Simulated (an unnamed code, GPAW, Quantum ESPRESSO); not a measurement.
# Cs2MgHgF6 (Mg on 50 % of the Hg sites, one arrangement): spectral function in the small cell's zone, part 5 of 8

How much of the parent's band structure survives the second element in Cs2MgHgF6 (Mg on 50 % of the Hg sites, one arrangement)? Spin–orbit coupling is left out of the bands unless a step names it.

unnamed code, Quantum ESPRESSO 7.5 and GPAW 26.7.0; DFT, PBE, plane-wave PAW, default files, scalar-relativistic (the session's first sound run).

So far, gap on the k-mesh (eV): step 3 (unfolding onto the small cell, PBE) 2.25; step 4 (with LDA) 2.05; step 5 (Quantum ESPRESSO: self-consistent run) 2.15.

The structure was built from a prototype and need not be the compound's stable phase.

## 6. Projected DOS and spectra

Level of this step: DFT, PBE, plane waves, ultrasoft GBRV pseudopotentials, scalar-relativistic (Quantum ESPRESSO).

projwfc.x splits the states by atom and shell, which the spectra need, since each shell has its own cross section.

File projwfc.in:

```
&projwfc
  prefix = 'pes'
  outdir = './tmp'
  filpdos = 'pes'
  ngauss = 0
  degauss = 0.00735
  DeltaE = 0.05
  Emin = -25.3
  Emax = 16.7
/
```

Started as:

```
> OMP_NUM_THREADS=1 mpirun -n 4 projwfc.x -in projwfc.in > projwfc.out
```

The program printed:

```text
[banner, memory and clock lines left out]
Program PROJWFC v.7.5 starts

          URL

     ./tmp/pes.save/

     IMPORTANT: XC functional enforced from input :
     Exchange-correlation= PBE
                           (   1   4   3   4   0   0   0)
     Any further DFT definition will be discarded
     Please, verify this is what you really want

     Check: negative core charge=   -0.000001

     Gaussian broadening (read from input): ngauss,degauss=   0    0.007350

     Calling projwave ....
     one sub-group per band group will be used

     linear algebra parallelized on   4 procs

  Problem Sizes
  natomwfc =          128
  nx       =           64
  nbnd     =          100
  nkstot   =           18
  npwx     =         2490
  nkb      =          242

     Atomic states used for projection
     (read from pseudopotential files):

     state #   1: atom   1 (Hg ), wfc  1 (l=2 m= 1)
     state #   2: atom   1 (Hg ), wfc  1 (l=2 m= 2)
     state #   3: atom   1 (Hg ), wfc  1 (l=2 m= 3)
     state #   4: atom   1 (Hg ), wfc  1 (l=2 m= 4)
     state #   5: atom   1 (Hg ), wfc  1 (l=2 m= 5)
     state #   6: atom   1 (Hg ), wfc  2 (l=0 m= 1)
     state #   7: atom   1 (Hg ), wfc  3 (l=1 m= 1)
     state #   8: atom   1 (Hg ), wfc  3 (l=1 m= 2)
     state #   9: atom   1 (Hg ), wfc  3 (l=1 m= 3)
     state #  10: atom   2 (Mg ), wfc  1 (l=0 m= 1)
     state #  11: atom   2 (Mg ), wfc  2 (l=1 m= 1)
     state #  12: atom   2 (Mg ), wfc  2 (l=1 m= 2)
     state #  13: atom   2 (Mg ), wfc  2 (l=1 m= 3)
     state #  14: atom   2 (Mg ), wfc  3 (l=0 m= 1)
     state #  15: atom   3 (Mg ), wfc  1 (l=0 m= 1)
     state #  16: atom   3 (Mg ), wfc  2 (l=1 m= 1)
     state #  17: atom   3 (Mg ), wfc  2 (l=1 m= 2)
     state #  18: atom   3 (Mg ), wfc  2 (l=1 m= 3)
     state #  19: atom   3 (Mg ), wfc  3 (l=0 m= 1)
     state #  20: atom   4 (Hg ), wfc  1 (l=2 m= 1)
     state #  21: atom   4 (Hg ), wfc  1 (l=2 m= 2)
     state #  22: atom   4 (Hg ), wfc  1 (l=2 m= 3)
     state #  23: atom   4 (Hg ), wfc  1 (l=2 m= 4)
     state #  24: atom   4 (Hg ), wfc  1 (l=2 m= 5)
     state #  25: atom   4 (Hg ), wfc  2 (l=0 m= 1)
     state #  26: atom   4 (Hg ), wfc  3 (l=1 m= 1)
     state #  27: atom   4 (Hg ), wfc  3 (l=1 m= 2)
     state #  28: atom   4 (Hg ), wfc  3 (l=1 m= 3)
     state #  29: atom   5 (Cs ), wfc  1 (l=0 m= 1)
     state #  30: atom   5 (Cs ), wfc  2 (l=1 m= 1)
     state #  31: atom   5 (Cs ), wfc  2 (l=1 m= 2)
     state #  32: atom   5 (Cs ), wfc  2 (l=1 m= 3)
     state #  33: atom   5 (Cs ), wfc  3 (l=2 m= 1)
     state #  34: atom   5 (Cs ), wfc  3 (l=2 m= 2)
     state #  35: atom   5 (Cs ), wfc  3 (l=2 m= 3)
     state #  36: atom   5 (Cs ), wfc  3 (l=2 m= 4)
     state #  37: atom   5 (Cs ), wfc  3 (l=2 m= 5)
     state #  38: atom   5 (Cs ), wfc  4 (l=0 m= 1)
     state #  39: atom   5 (Cs ), wfc  5 (l=1 m= 1)
     state #  40: atom   5 (Cs ), wfc  5 (l=1 m= 2)
     state #  41: atom   5 (Cs ), wfc  5 (l=1 m= 3)
     state #  42: atom   6 (Cs ), wfc  1 (l=0 m= 1)
     state #  43: atom   6 (Cs ), wfc  2 (l=1 m= 1)
     state #  44: atom   6 (Cs ), wfc  2 (l=1 m= 2)
[...]
state #  73: atom   8 (Cs ), wfc  3 (l=2 m= 2)
     state #  74: atom   8 (Cs ), wfc  3 (l=2 m= 3)
     state #  75: atom   8 (Cs ), wfc  3 (l=2 m= 4)
     state #  76: atom   8 (Cs ), wfc  3 (l=2 m= 5)
     state #  77: atom   8 (Cs ), wfc  4 (l=0 m= 1)
     state #  78: atom   8 (Cs ), wfc  5 (l=1 m= 1)
     state #  79: atom   8 (Cs ), wfc  5 (l=1 m= 2)
     state #  80: atom   8 (Cs ), wfc  5 (l=1 m= 3)
     state #  81: atom   9 (F  ), wfc  1 (l=0 m= 1)
     state #  82: atom   9 (F  ), wfc  2 (l=1 m= 1)
     state #  83: atom   9 (F  ), wfc  2 (l=1 m= 2)
     state #  84: atom   9 (F  ), wfc  2 (l=1 m= 3)
     state #  85: atom  10 (F  ), wfc  1 (l=0 m= 1)
     state #  86: atom  10 (F  ), wfc  2 (l=1 m= 1)
     state #  87: atom  10 (F  ), wfc  2 (l=1 m= 2)
     state #  88: atom  10 (F  ), wfc  2 (l=1 m= 3)
     state #  89: atom  11 (F  ), wfc  1 (l=0 m= 1)
     state #  90: atom  11 (F  ), wfc  2 (l=1 m= 1)
     state #  91: atom  11 (F  ), wfc  2 (l=1 m= 2)
     state #  92: atom  11 (F  ), wfc  2 (l=1 m= 3)
     state #  93: atom  12 (F  ), wfc  1 (l=0 m= 1)
     state #  94: atom  12 (F  ), wfc  2 (l=1 m= 1)
     state #  95: atom  12 (F  ), wfc  2 (l=1 m= 2)
     state #  96: atom  12 (F  ), wfc  2 (l=1 m= 3)
[...]
state # 121: atom  19 (F  ), wfc  1 (l=0 m= 1)
     state # 122: atom  19 (F  ), wfc  2 (l=1 m= 1)
     state # 123: atom  19 (F  ), wfc  2 (l=1 m= 2)
     state # 124: atom  19 (F  ), wfc  2 (l=1 m= 3)
     state # 125: atom  20 (F  ), wfc  1 (l=0 m= 1)
     state # 126: atom  20 (F  ), wfc  2 (l=1 m= 1)
     state # 127: atom  20 (F  ), wfc  2 (l=1 m= 2)
     state # 128: atom  20 (F  ), wfc  2 (l=1 m= 3)

 k =   0.0000000000  0.0000000000  0.0000000000
==== e(   1) =   -67.99890 eV ====
     psi = 0.483*[#  10]+0.483*[#  15]+0.004*[#  34]+0.004*[#  47]+0.004*[#  60]
          +0.004*[#  73]+0.003*[#  38]+0.003*[#  51]+0.003*[#  64]+0.003*[#  77]
          +0.002*[#  14]+0.002*[#  19]
    |psi|^2 = 1.000
==== e(   2) =   -67.99889 eV ====
     psi = 0.480*[#  10]+0.480*[#  15]+0.004*[#  35]+0.004*[#  37]+0.004*[#  48]
          +0.004*[#  50]+0.004*[#  61]+0.004*[#  63]+0.004*[#  74]+0.004*[#  76]
          +0.003*[#  14]+0.003*[#  19]
    |psi|^2 = 1.000
==== e(   3) =   -34.77536 eV ====
     psi = 0.499*[#  13]+0.499*[#  18]
    |psi|^2 = 1.000
==== e(   4) =   -34.77404 eV ====
     psi = 0.499*[#  13]+0.499*[#  18]
    |psi|^2 = 1.000
==== e(   5) =   -34.76852 eV ====
     psi = 0.249*[#  11]+0.249*[#  12]+0.249*[#  16]+0.249*[#  17]
    |psi|^2 = 1.000
==== e(   6) =   -34.76852 eV ====
     psi = 0.249*[#  11]+0.249*[#  12]+0.249*[#  16]+0.249*[#  17]
    |psi|^2 = 1.000
==== e(   7) =   -34.76849 eV ====
     psi = 0.249*[#  11]+0.249*[#  12]+0.249*[#  16]+0.249*[#  17]
    |psi|^2 = 1.000
==== e(   8) =   -34.76849 eV ====
     psi = 0.249*[#  11]+0.249*[#  12]+0.249*[#  16]+0.249*[#  17]
    |psi|^2 = 1.000
==== e(   9) =   -17.35061 eV ====
     psi = 0.432*[#  97]+0.432*[# 109]+0.010*[#   6]+0.010*[#  25]+0.010*[#  34]
          +0.010*[#  47]+0.010*[#  60]+0.010*[#  73]+0.008*[#   4]+0.008*[#  23]
          +0.008*[#  38]+0.008*[#  51]+0.008*[#  64]+0.008*[#  77]+0.003*[#   1]
          +0.003*[#  20]+0.002*[#  36]+0.002*[#  49]+0.002*[#  62]+0.002*[#  75]

    |psi|^2 = 0.999
==== e(  10) =   -17.22687 eV ====
     psi = 0.439*[#  97]+0.439*[# 109]+0.046*[#   9]+0.046*[#  28]+0.004*[#  39]
          +0.004*[#  40]+0.004*[#  52]+0.004*[#  53]+0.004*[#  65]+0.004*[#  66]
          +0.004*[#  78]+0.004*[#  79]
    |psi|^2 = 0.999
[...]
+0.019*[#  54]+0.019*[#  67]+0.019*[#  80]
[...]
+0.010*[#  79]
[...]
+0.001*[#  77]
[...]
+0.001*[#  63]
[...]
+0.001*[#  76]
[...]
+0.001*[#  63]+0.001*[#  74]+0.001*[#  76]
[...]
+0.002*[# 121]+0.002*[# 125]
[...]
+0.019*[#  45]+0.019*[#  58]+0.019*[#  71]
[...]
+0.009*[#  14]+0.009*[#  19]+0.001*[# 101]+0.001*[# 105]
[...]
+0.004*[# 121]+0.004*[# 125]+0.001*[#  10]+0.001*[#  15]
[...]
+0.002*[#  65]+0.002*[#  66]
[...]
+0.002*[#  78]+0.002*[#  79]
[...]
+0.002*[#  54]+0.002*[#  67]+0.002*[#  80]
[...]
+0.004*[#  76]
[...]
+0.003*[#  77]
[...]
+0.003*[#  68]+0.001*[#  36]+0.001*[#  75]
[...]
+0.003*[#  55]+0.001*[#  49]+0.001*[#  62]
[...]
+0.002*[#  59]+0.002*[#  64]+0.001*[#  47]+0.001*[#  60]
[...]
+0.002*[#  72]+0.002*[#  77]+0.001*[#  34]+0.001*[#  73]
[...]
+0.124*[# 120]+0.124*[# 124]+0.124*[# 128]
[...]
+0.003*[#  65]+0.003*[#  66]+0.003*[#  78]+0.003*[#  79]
[...]
+0.002*[#  69]+0.002*[#  70]
[...]
+0.002*[#  56]+0.002*[#  57]
[...]
+0.011*[#  70]+0.003*[#   9]+0.003*[#  28]
[...]
+0.002*[#   7]+0.002*[#   8]+0.002*[#  26]+0.002*[#  27]
[...]
+0.002*[#   7]+0.002*[#   8]+0.002*[#  26]+0.002*[#  27]
[...]
+0.003*[#  63]+0.003*[#  74]+0.003*[#  76]
[...]
+0.002*[#  59]+0.002*[#  72]
[...]
+0.002*[#   9]+0.002*[#  28]
[...]
+0.001*[#  19]
[...]
+0.003*[#  53]+0.003*[#  65]+0.003*[#  66]
[...]
+0.003*[#  40]+0.003*[#  78]+0.003*[#  79]
[...]
+0.008*[#  25]
[...]
+0.002*[# 105]
[...]
+0.002*[#  33]+0.002*[#  46]+0.002*[#  59]+0.002*[#  72]
[...]
+0.005*[# 125]
[...]
+0.001*[#  51]+0.001*[#  64]+0.001*[#  77]
[...]
+0.003*[#  34]+0.003*[#  47]+0.003*[#  60]+0.003*[#  73]
[...]
+0.004*[# 120]+0.004*[# 124]+0.004*[# 128]
[...]
+0.003*[# 126]
[...]
+0.002*[# 102]+0.002*[# 103]+0.002*[# 106]+0.002*[# 107]
[...]
k =   0.2165063509  0.2165063509  0.0000000000
[...]
psi = 0.499*[#  13]+0.499*[#  18]
[...]
psi = 0.499*[#  13]+0.499*[#  18]
[...]
psi = 0.249*[#  11]+0.249*[#  12]+0.249*[#  16]+0.249*[#  17]
[...]
psi = 0.249*[#  11]+0.249*[#  12]+0.249*[#  16]+0.249*[#  17]
[...]
psi = 0.249*[#  11]+0.249*[#  12]+0.249*[#  16]+0.249*[#  17]
[...]
psi = 0.249*[#  11]+0.249*[#  12]+0.249*[#  16]+0.249*[#  17]
[...]
+0.001*[#  64]+0.001*[#  77]
[...]
+0.001*[#  14]+0.001*[#  19]
[...]
+0.001*[# 117]+0.001*[# 121]+0.001*[# 125]
[...]
+0.001*[# 103]+0.001*[# 106]+0.001*[# 107]
[...]
+0.001*[#  76]+0.001*[#  77]
[...]
+0.002*[#  20]+0.002*[#  22]+0.002*[#  24]
[...]
+0.003*[# 124]+0.003*[# 128]
[...]
+0.001*[# 119]+0.001*[# 123]+0.001*[# 127]
[...]
+0.001*[#  26]+0.001*[#  27]
    |psi|^
[... cut ...]
#   4]+0.019*[#  23]+0.005*[#  14]
[...]
+0.001*[#  35]+0.001*[#  37]+0.001*[#  74]+0.001*[#  76]
[...]
+0.002*[#   1]+0.002*[#  20]
[...]
+0.001*[# 111]
[...]
+0.003*[#  56]+0.003*[#  57]+0.001*[#  36]+0.001*[#  75]
[...]
+0.001*[#  19]
[...]
+0.001*[#  30]+0.001*[#  31]+0.001*[#  69]+0.001*[#  70]
[...]
+0.006*[#  70]
[...]
+0.001*[#  54]+0.001*[#  67]+0.001*[#  74]+0.001*[#  76]
[...]
+0.002*[#  69]+0.002*[#  70]+0.002*[#   4]+0.002*[#  23]
[...]
+0.001*[# 127]+0.001*[#  10]+0.001*[#  15]
[...]
+0.002*[# 126]
[...]
+0.003*[#  10]+0.003*[#  15]
[...]
+0.002*[# 107]+0.002*[#  97]+0.002*[# 109]
[...]
+0.001*[#  56]+0.001*[#  57]+0.001*[#  69]+0.001*[#  70]
[...]
+0.001*[# 102]+0.001*[# 103]+0.001*[# 106]+0.001*[# 107]
[...]
+0.002*[#  15]
[...]
psi = 0.190*[#  35]+0.190*[#  37]+0.190*[#  74]+0.190*[#  76]+0.017*[#  48]
[...]
+0.001*[# 127]
[...]
psi = 0.175*[#  60]+0.175*[#  47]+0.087*[#  33]+0.087*[#  72]+0.047*[#  49]
[...]
+0.001*[#  42]+0.001*[#  55]+0.001*[#  78]+0.001*[#  79]
[...]
psi = 0.272*[#  34]+0.272*[#  73]+0.053*[#  46]+0.053*[#  59]+0.036*[#   7]
[...]
+0.001*[#  72]
[...]
psi = 0.114*[#  48]+0.114*[#  50]+0.114*[#  61]+0.114*[#  63]+0.040*[#  14]
[...]
+0.006*[#  90]+0.006*[#  94]+0.006*[# 115]+0.006*[# 119]+0.006*[# 123]
          +0.006*[# 127]+0.004*[#  83]+0.004*[#  87]+0.004*[#  91]+0.004*[#  95]
          +0.004*[# 114]+0.004*[# 118]+0.004*[# 122]+0.004*[# 126]+0.003*[#  81]
          +0.003*[#  85]+0.003*[#  89]+0.003*[#  93]+0.003*[# 113]+0.003*[# 117]
          +0.003*[# 121]+0.003*[# 125]+0.002*[#  41]+0.002*[#  80]+0.001*[#  32]
          +0.001*[#  45]+0.001*[#  58]+0.001*[#  71]
[...]
psi = 0.150*[#  35]+0.150*[#  37]+0.150*[#  74]+0.150*[#  76]+0.075*[#  48]
          +0.075*[#  50]+0.075*[#  61]+0.075*[#  63]+0.009*[#  41]+0.009*[#  80]
          +0.002*[#  34]+0.002*[#  73]+0.001*[#  32]+0.001*[#  47]+0.001*[#  60]
          +0.001*[#  71]
[...]
k =   0.2165063509  0.2165063509 -0.8660254038
[...]
psi = 0.479*[#  10]+0.479*[#  15]+0.003*[#  39]+0.003*[#  40]+0.003*[#  52]
          +0.003*[#  53]+0.003*[#  65]+0.003*[#  66]+0.003*[#  78]+0.003*[#  79]
          +0.003*[#  14]+0.003*[#  19]
    |psi|^2 = 1.000
==== e(   2) =   -67.99889 eV ====
     psi = 0.486*[#  10]+0.486*[#  15]+0.003*[#  41]+0.003*[#  54]+0.003*[#  67]
          +0.003*[#  80]+0.002*[#  14]+0.002*[#  19]
    |psi|^2 = 1.000
==== e(   3) =   -34.77516 eV ====
     psi = 0.499*[#  13]+0.499*[#  18]
    |psi|^2 = 1.000
==== e(   4) =   -34.77423 eV ====
     psi = 0.499*[#  13]+0.499*[#  18]
    |psi|^2 = 1.000
==== e(   5) =   -34.76852 eV ====
     psi = 0.249*[#  11]+0.249*[#  12]+0.249*[#  16]+0.249*[#  17]
    |psi|^2 = 1.000
==== e(   6) =   -34.76852 eV ====
     psi = 0.249*[#  11]+0.249*[#  12]+0.249*[#  16]+0.249*[#  17]
    |psi|^2 = 1.000
==== e(   7) =   -34.76849 eV ====
     psi = 0.249*[#  11]+0.249*[#  12]+0.249*[#  16]+0.249*[#  17]
    |psi|^2 = 1.000
==== e(   8) =   -34.76849 eV ====
     psi = 0.249*[#  11]+0.249*[#  12]+0.249*[#  16]+0.249*[#  17]
    |psi|^2 = 1.000
==== e(   9) =   -17.32518 eV ====
     psi = 0.443*[#  97]+0.443*[# 109]+0.009*[#   6]+0.009*[#  25]+0.008*[#   9]
          +0.008*[#
```

This step gave:

| Property | Result |
| --- | --- |
| gap from the DOS mesh | 2.149 eV |
| share of occupied states in no projected shell | 0.0024 of the occupied states in the window |

This run's widths, added to any smearing of the DOS itself: Gaussian 0.2 eV, Lorentzian 0.1 eV plus 0.08 an eV of depth. Table of intensity by binding energy, zero at the valence-band maximum; values in % of the maximum within 13 eV:

| binding energy (eV) | 21.2 eV | 40.8 eV | 600 eV | 1486.7 eV | 9251.7 eV |
| --- | --- | --- | --- | --- | --- |
| -1 | 1.40 | 1.49 | 1.60 | 0.937 | 0.768 |
| 0 | 7.80 | 10.3 | 9.61 | 6.30 | 4.82 |
| 1 | 81.2 | 92.4 | 75.6 | 27.4 | 15.2 |
| 2 | 59.0 | 68.0 | 57.4 | 23.9 | 14.9 |
| 3 | 21.0 | 23.4 | 22.7 | 13.2 | 10.4 |
| 4 | 52.2 | 72.1 | 87.5 | 92.2 | 83.4 |
| 5 | 99.3 | 49.6 | 97.2 | 90.7 | 97.9 |
| 6 | 22.1 | 14.2 | 23.7 | 21.8 | 22.5 |
| 7 | 4.70 | 3.96 | 5.95 | 5.36 | 5.27 |
| 8 | 1.79 | 1.36 | 2.47 | 2.06 | 2.06 |
| 9 | 0.998 | 0.774 | 1.67 | 1.28 | 1.28 |
| 10 | 0.644 | 0.520 | 1.40 | 0.986 | 0.984 |
| 11 | 0.453 | 0.386 | 1.36 | 0.880 | 0.887 |
| 12 | - | 0.309 | 1.46 | 0.888 | 0.917 |
| 13 | - | 0.265 | 1.73 | 1.00 | 1.07 |
| 14 | - | 0.246 | 2.23 | 1.26 | 1.43 |
| 15 | - | 0.253 | 3.17 | 1.80 | 2.22 |
| 16 | - | 0.301 | 5.21 | 3.05 | 4.27 |
| 17 | - | 0.461 | 11.0 | 7.00 | 11.6 |
| 18 | - | 0.855 | 24.0 | 15.6 | 26.9 |
| 19 | - | 1.49 | 33.5 | 16.4 | 14.5 |
| 20 | - | 3.03 | 65.2 | 28.9 | 15.6 |
| 21 | - | 2.25 | 47.0 | 20.7 | 10.7 |
| 22 | - | 1.09 | 21.8 | 9.67 | 5.18 |
| 23 | - | 0.477 | 9.21 | 4.14 | 2.38 |

Maxima picked by a test of local sharpness, so broad peaks and shoulders can be missing; peaks within 0.45 eV of a curve's cut are left out. Valence peaks, by row:

| photon energy (eV) | binding energy (eV) | height (% of the maximum within 13 eV) | main shell | its share (%) |
| --- | --- | --- | --- | --- |
| 21.2 | 5.008 | 100 | Cs 5p | 78.51 |
| 21.2 | 1.258 | 89.76 | F 2p | 94.29 |
| 40.8 | 4.108 | 77.82 | Hg 5d | 83.72 |
| 40.8 | 1.258 | 100 | F 2p | 89.23 |
| 600 | 20.21 | 67.74 | F 2s | 97.12 |
| 600 | 4.908 | 100 | Cs 5p | 50.84 |
| 600 | 4.158 | 95.07 | Hg 5d | 72.88 |
| 600 | 1.758 | 67.79 | F 2p | 76.47 |
| 600 | 1.258 | 81.1 | F 2p | 83.57 |
| 1487 | 20.21 | 29.86 | F 2s | 94.45 |
| 1487 | 18.06 | 15.64 | Cs 5s | 65.45 |
| 1487 | 4.858 | 95.03 | Hg 5d | 52.18 |
| 1487 | 4.108 | 100 | Hg 5d | 83.59 |
| 1487 | 1.858 | 27.52 | Hg 5d | 63.11 |
| 1487 | 0.9082 | 27.72 | Hg 5d | 61.27 |
| 9252 | 20.11 | 15.75 | F 2s | 78.26 |
| 9252 | 17.96 | 27.13 | Cs 5s | 91.11 |
| 9252 | 4.908 | 100 | Cs 5p | 59.42 |
| 9252 | 4.158 | 90.77 | Hg 5d | 76.92 |
| 9252 | 1.858 | 16.94 | Hg 5d | 86.25 |
| 9252 | 0.8582 | 16.09 | Hg 5d | 89.98 |

Spectra as before, but with a recipe of its own (widths, and in some runs the light), which changes peak heights and what is resolved: Gaussian 0.2 eV, Lorentzian 0.1 eV plus 0.08 times the binding energy, unpolarised light, analyser at 60°, Fermi edge at 20 K; some photon energies differ too.

(Continued in part 6 of 8.)

[Logs are printed without paths, hosts, clocks, repeated set-up lines and the standing remarks that a program may print on its own settings, such as how far it seeks lower states.]

[Hosts, paths, dates, database ids (printed as entryN), source tags and the programs' standing remarks are cut or masked in the printed files.]

[Maps of the electrostatic potential energy from the unnamed code leave out the sawtooth potential of an applied field or a dipole correction, so their vacuum need not be flat; work functions include it.]
